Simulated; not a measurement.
# Quasiparticle gap of Ge2H (hydrogen-terminated (001) film, symmetric dihydride, 8 layers), part 2 of 2

Aim: the quasiparticle gap of Ge2H (hydrogen-terminated (001) film, symmetric dihydride, 8 layers), starting from PBEsol.

PBEsol, then G0W0 on it, plane waves, PAW. Known limits of the many-body steps: not at the basis limit; coarse mesh for a sheet; no spin-orbit coupling.

So far. Step 2 (The PBEsol band structure): The gap is direct, at Γ. Step 3 (G0W0 on the 4×4×1 mesh): The gap on the mesh goes from 1.00 eV to 1.61 eV, a correction of +0.61 eV, though a band edge has moved to another state.

## 4. What spin-orbit coupling does to the gap

Spin-orbit coupling can split or shift the edges; a non-collinear run measures by how much.

This step: DFT, PBEsol with spin-orbit coupling, plane waves, PAW; PAW set soft_1.

input.yaml reads:

```yaml
crystal:
  lattice:
    - [4.000810168, 0.0, 0.0]
    - [0.0, 4.000810168, 0.0]
    - [0.0, 0.0, 46.6]
  atoms:
    - { symbol: Ge, position: [0.0, 0.0, 0.3945543886] }
    - { symbol: Ge, position: [1.0, 0.5, 0.4242338144] }
    - { symbol: Ge, position: [0.5, 0.5, 0.454530241] }
    - { symbol: Ge, position: [0.5, 1.0, 0.4848297431] }
    - { symbol: Ge, position: [0.0, 0.0, 0.5151702569] }
    - { symbol: Ge, position: [1.0, 0.5, 0.545469759] }
    - { symbol: Ge, position: [0.5, 0.5, 0.5757661856] }
    - { symbol: Ge, position: [0.5, 1.0, 0.6054456114] }
    - { symbol: H, position: [0.3047525499, 1.0, 0.3744762731] }
    - { symbol: H, position: [0.6952474501, 1.0, 0.3744762731] }
    - { symbol: H, position: [0.1952474501, 1.0, 0.6255237269] }
    - { symbol: H, position: [0.8047525499, 0.0, 0.6255237269] }
  periodic: [true, true, false]
kpoints:
  mp_grid: { grid: [6, 6, 1] }
  band_path:
    path: [[0.0, 0.0, 0.0], [0.5, 0.0, 0.0], [0.5, 0.5, 0.0], [0.0, 0.5, 0.0]]
    npoints: 1
hamiltonian:
  xc: pbesol
  pseudopotentials: { kind: paw_fr, paw: { folder: soft_1 }, xc_functional: pbe }
scf:
  occupations: { method: fermi_dirac, width: 0.02 }
  n_extra_bands: 16
magnetization:
  noncollinear: true
  spin_orbit: true
output:
  eigenvalues: true
```

Launch:

```
$ dft run input.yaml --threads 3 --pin off --max-ram 92160MiB --backend cuda --events-out ev --progress --plain --runs-dir out --devices 1 --max-vram 13GiB
```

Numbers of over 12 decimals in the logs are rounded to 6 here.

Log:

```text
[...]
GPUs: using 1 of 1 available (devices: 1).
[...]
non-collinear run that drives no moment, with spin-orbit: no starting moment large enough to seed its density (crystal.atoms[].spin), no starting occupations that ask for one, no magnetisation constraint and no magnetic field, so the semilocal B_xc is pinned to zero
[...]
GPU FFT provider: cuFFT
GPU libraries: cuBLAS 13.8.2, cuFFT 12.4.0, cuSOLVER 12.3.4
Crystal: 12 atoms, lattice volume = 745.902 Å³
Basis set: ecut = 420 eV, 14603 PW (Γ)
Bands: 132, of which v1, the nominal top of the filled ones, is band 116 counted from 1 (115 counted from 0)
Symmetry: 8 space group operations + 8 with time reversal
[...]
k-points: 16 of 36
Projection manifold: j_resolved (fully-relativistic pseudo-atomic orbitals)
[...]
GPU buffer pool allocated for 233280 grid points (all kernels)
[...]
SCF iter   1: F=—  HF=-34091.181002 eV  |F-HF|=—  |Δ(HF+E_count)|=         —  Δρ=2.62e-2  dr2=4.34e0  dr2_m=0.00e0 (ungated)  ethr=3.10e-3  |M|=0.00e0 ∫|m|=0.00e0 μB  |m|>n=0.0e0 m-floor=0.0e0 τ_xc=0.0e0  β_m=0.30  ⟨swp⟩=8.8  Hψ=5704  notcnv=0  defer=2
[...]
spin=Noncollinear: Resta preconditioning applied to the charge; magnetization (m_x, m_y, m_z) channels mix plain (no charge-response kernel on spin).
[...]
SCF converged after 9 iterations
Magnetization: |M| = 0.0000 μB,  M = (+0.0000, +0.0000, +0.0000) μB
Absolute magnetization: 0.0000 μB (∫|m|)
  site 0: m = (+0.0000, +0.0000, +0.0000) μB, |m| = 0.0000 μB  (R = 0.63 Å)
  site 1: m = (+0.0000, +0.0000, +0.0000) μB, |m| = 0.0000 μB  (R = 1.00 Å)
  site 2: m = (+0.0000, +0.0000, +0.0000) μB, |m| = 0.0000 μB  (R = 1.01 Å)
  site 3: m = (+0.0000, +0.0000, +0.0000) μB, |m| = 0.0000 μB  (R = 1.01 Å)
  site 4: m = (+0.0000, +0.0000, +0.0000) μB, |m| = 0.0000 μB  (R = 1.01 Å)
  site 5: m = (+0.0000, +0.0000, +0.0000) μB, |m| = 0.0000 μB  (R = 1.01 Å)
  site 6: m = (+0.0000, +0.0000, +0.0000) μB, |m| = 0.0000 μB  (R = 1.00 Å)
  site 7: m = (+0.0000, +0.0000, +0.0000) μB, |m| = 0.0000 μB  (R = 0.63 Å)
  site 8: m = (+0.0000, +0.0000, +0.0000) μB, |m| = 0.0000 μB  (R = 0.63 Å)
  site 9: m = (+0.0000, +0.0000, +0.0000) μB, |m| = 0.0000 μB  (R = 0.63 Å)
  site 10: m = (+0.0000, +0.0000, +0.0000) μB, |m| = 0.0000 μB  (R = 0.63 Å)
  site 11: m = (+0.0000, +0.0000, +0.0000) μB, |m| = 0.0000 μB  (R = 0.63 Å)
Free energy (F): -34090.032875 eV
[...]
Internal energy: -34090.032875 eV  (E = F + TS)
E sigma→0 (E₀):  -34090.032875 eV
Fermi energy:    -4.026339 eV
[...]
--- Band table (eV; the first three rows and the last of 16) ---
  k-point 0: bands = [... 112 lower, -4.6502, -4.6502, -4.4961, -4.4961, -3.5551, -3.5551, -3.4138, -3.4138, ... 12 higher]
  k-point 1: bands = [... 112 lower, -5.1979, -5.1979, -4.6551, -4.6551, -3.0889, -3.0889, -2.8530, -2.8530, ... 12 higher]
  k-point 2: bands = [... 112 lower, -5.4981, -5.4981, -5.0035, -5.0035, -3.2518, -3.2518, -3.2416, -3.2416, ... 12 higher]
  k-point 15: bands = [... 112 lower, -7.3291, -7.3291, -7.3291, -7.3291, -2.8981, -2.8981, -2.8981, -2.8981, ... 12 higher]
  ° read free of the cell's end (the report's vacuum.weakly_bound_levels)
```

Elapsed: 19 s, on 1 × NVIDIA H100 80GB HBM3 (shared by 6 runs) with 3 threads of AMD EPYC 7R13 (Zen 3), shared host; peak memory 1.3 GiB; 35 s of CPU time.

This step gave:

```
gap                             : 0.9410 eV
valence top at                  : Γ
conduction bottom at            : Γ
least direct gap                : 0.9410 eV
cell height                     : 46.60 Å
thickness between outer atoms   : 11.70 Å
ionisation potential (top face) : 4.496 eV
electron affinity (top face)    : 3.555 eV
```

The gap stands −0.07 eV against PBEsol.

With spin-orbit coupling the PBEsol gap goes from 1.014 eV to 0.941 eV, a change of −0.073 eV, read at the same corners and edge points and on the mesh. G0W0 puts an edge on another state, which the coupling shifts by another amount, so no sum is formed.

## 5. Outcome

```json
{
 "PBEsol gap": "1.01 eV, direct",
 "G0W0 gap on the mesh": "1.61 eV, from k = Γ to k = Γ",
 "GW settings": "4×4×1 mesh, 1100 empty bands, screening to 75 eV, PAW set soft_1 files",
 "known limits": "not at the basis limit; coarse mesh for a sheet; no spin-orbit coupling"
}
```

What this shows: G0W0 changes the gap by +0.61 eV, from 1.00 eV to 1.61 eV on the mesh. The two states that bound the G0W0 gap shift by −0.24 and +0.20 eV on the run's own scale; in a sheet such absolute shifts are far from their band limit. G0W0 reorders the edges: its gap runs from Γ to Γ, states that lie 1.16 eV apart in PBEsol. Like for like they move by +0.45 eV; the correction varies over the zone, so a rigid shift is only rough here. Z is 0.73 and 0.74 at the edges, as usual for well-defined quasiparticles. The GW step took 97 s, about 8.6 times the 11 s of the PBEsol step. Bands and cutoff are finite, so the gap is not at the basis limit. The miss can reach some tenths of an eV and take either sign; the mesh is an error of its own. In a film the band edges may be surface states, so its gap need not approach the bulk's. At these cutoffs the gaps of films stand short of the band limit, often by tenths of an eV, while the trend with thickness is less touched. The mesh in the plane is coarse for a sheet; gap and any exciton binding can still move on denser ones. The many-body steps are scalar-relativistic: spin-orbit coupling is not in them.

[Paths, hosts, dates, memory and timing lines, banners, echoed tables and standing remarks are left out of the program output.]

[Logs are printed without paths, hosts, clocks, repeated set-up lines and the standing remarks that a program may print on its own settings, such as how far it seeks lower states.]

[Runs of the session that timed out or met a known fault of the program may be left out.]

[Cells called generated may have been cut or substituted from an entry of the Crystallography Open Database or the Materials Project.]

[Hosts, paths, dates, database ids (printed as entryN), source tags and the programs' standing remarks are cut or masked in the printed files.]
